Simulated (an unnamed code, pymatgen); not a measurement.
# Powder pattern of Zn2Si3Ni

```cif
data_sample
_cell_length_a 4.08764
_cell_length_b 4.08764
_cell_length_c 6.09898
_cell_angle_alpha 90.0000
_cell_angle_beta 90.0000
_cell_angle_gamma 120.0000
_space_group_name_H-M_alt 'P-6m2'
_space_group_IT_number 187
loop_
_space_group_symop_operation_xyz
  'x,y,z'
  '-x+y,-x,-z'
  '-y,x-y,z'
  'x,y,-z'
  '-x+y,-x,z'
  '-y,x-y,-z'
  '-y,-x,-z'
  'x,x-y,z'
  '-x+y,y,-z'
  '-y,-x,z'
  'x,x-y,-z'
  '-x+y,y,z'
loop_
_atom_site_label
_atom_site_type_symbol
_atom_site_fract_x
_atom_site_fract_y
_atom_site_fract_z
_atom_site_occupancy
  Zn1 Zn 0.333333 0.666667 0.78181 1
  Ni1 Ni 0.666667 0.333333 0.000000 1
  Si1 Si 0.000000 0.000000 0.500000 1
  Si2 Si 0.000000 0.000000 0.000000 1
  Si3 Si 0.666667 0.333333 0.500000 1
```

The structure is made up (other elements in a known structure type) and was relaxed with DFT (PBE) in that symmetry; it need not be stable.

Give the powder pattern for neutrons of λ = 1.622 Å, 2θ from 5° to 90° (lines of intensity 1 or more; isotropic B of 0.46 Å² (Zn), 0.42 Å² (Ni) and 0.59 Å² (Si)).

| 2θ (°) | d (Å) | I | hkl |
| --- | --- | --- | --- |
| 15.283 | 6.0990 | 16.0 | 001 |
| 26.488 | 3.5400 | 6.5 | 100 |
| 30.721 | 3.0616 | 10.1 | 101 |
| 30.846 | 3.0495 | 8.6 | 002 |
| 41.099 | 2.3104 | 100.0 | 102 |
| 46.757 | 2.0438 | 90.6 | 110 |
| 49.479 | 1.9379 | 10.1 | 111 |
| 54.541 | 1.7700 | 1.7 | 200 |
| 54.777 | 1.7630 | 14.1 | 103 |
| 56.992 | 1.6999 | 3.3 | 201 |
| 57.069 | 1.6978 | 16.3 | 112 |
| 63.981 | 1.5308 | 45.8 | 202 |
| 64.267 | 1.5247 | 14.0 | 004 |
| 70.779 | 1.4004 | 3.2 | 104 |
| 74.621 | 1.3380 | 2.1 | 210 |
| 74.820 | 1.3349 | 8.7 | 203 |
| 76.712 | 1.3069 | 4.2 | 211 |
| 82.891 | 1.2252 | 62.7 | 212 |
| 83.150 | 1.2221 | 57.7 | 114 |
| 83.344 | 1.2198 | 2.6 | 005 |
| 86.832 | 1.1800 | 33.9 | 300 |
| 88.859 | 1.1585 | 4.2 | 301 |
| 89.181 | 1.1552 | 2.4 | 204 |
| 89.373 | 1.1533 | 4.0 | 105 |

The strongest lines are 102 at 41.10°, 110 at 46.76° and 212 at 82.89°. Calculated with pymatgen: kinematic powder neutron diffraction, constant wavelength, bound coherent scattering lengths of natural elements, Lorentz factor 1/(sin² θ cos θ), nuclear scattering alone.

Intensity goes as |F|² × multiplicity × Lorentz factor, with F = Σ b exp(−B s²) × Σ exp 2πi(hx + ky + lz) over the elements, s = sin θ/λ (b in fm):

| hkl | s (Å⁻¹) | Zn: b·T × phase sum | Ni: b·T × phase sum | Si: b·T × phase sum | abs F | m | L | I |
| --- | --- | --- | --- | --- | --- | --- | --- | --- |
| 102 | 0.216 | 5.56 × (0.92-1.60i) | 10.10 × (-0.50-0.87i) | 4.04 × (1.50-0.87i) | 22.0 | 12 | 8.7 | 100.0 |
| 200 | 0.282 | 5.48 × (-1.00-1.73i) | 9.96 × (-0.50+0.87i) | 3.96 × (1.50+0.87i) | 5.2 | 6 | 5.4 | 1.7 |
| 201 | 0.294 | 5.46 × (-0.20-0.34i) | 9.93 × (-0.50+0.87i) | 3.94 × (0.50-0.87i) | 5.3 | 12 | 5.0 | 3.3 |

For 102, |F| is 66 % of what all atoms in phase would give; for 200 it is 16 %.

What the underlying runs cost (Zn2Si3Ni), all on 4 threads of AMD EPYC 7B13 (Zen 3), shared host:

| program | run | level | atoms | k-mesh | cutoff | wall time |
| --- | --- | --- | --- | --- | --- | --- |
| pymatgen | neutron powder pattern | – | – | – | – | 1.4 s |
| unnamed code | cell relaxation | PBE, spin-polarised | 6 | 9×9×4 | 420 eV | 1.7 min |

[Logs are printed without paths, hosts, clocks, repeated set-up lines and the standing remarks that a program may print on its own settings, such as how far it seeks lower states.]

[A formula made up here can match a known compound.]
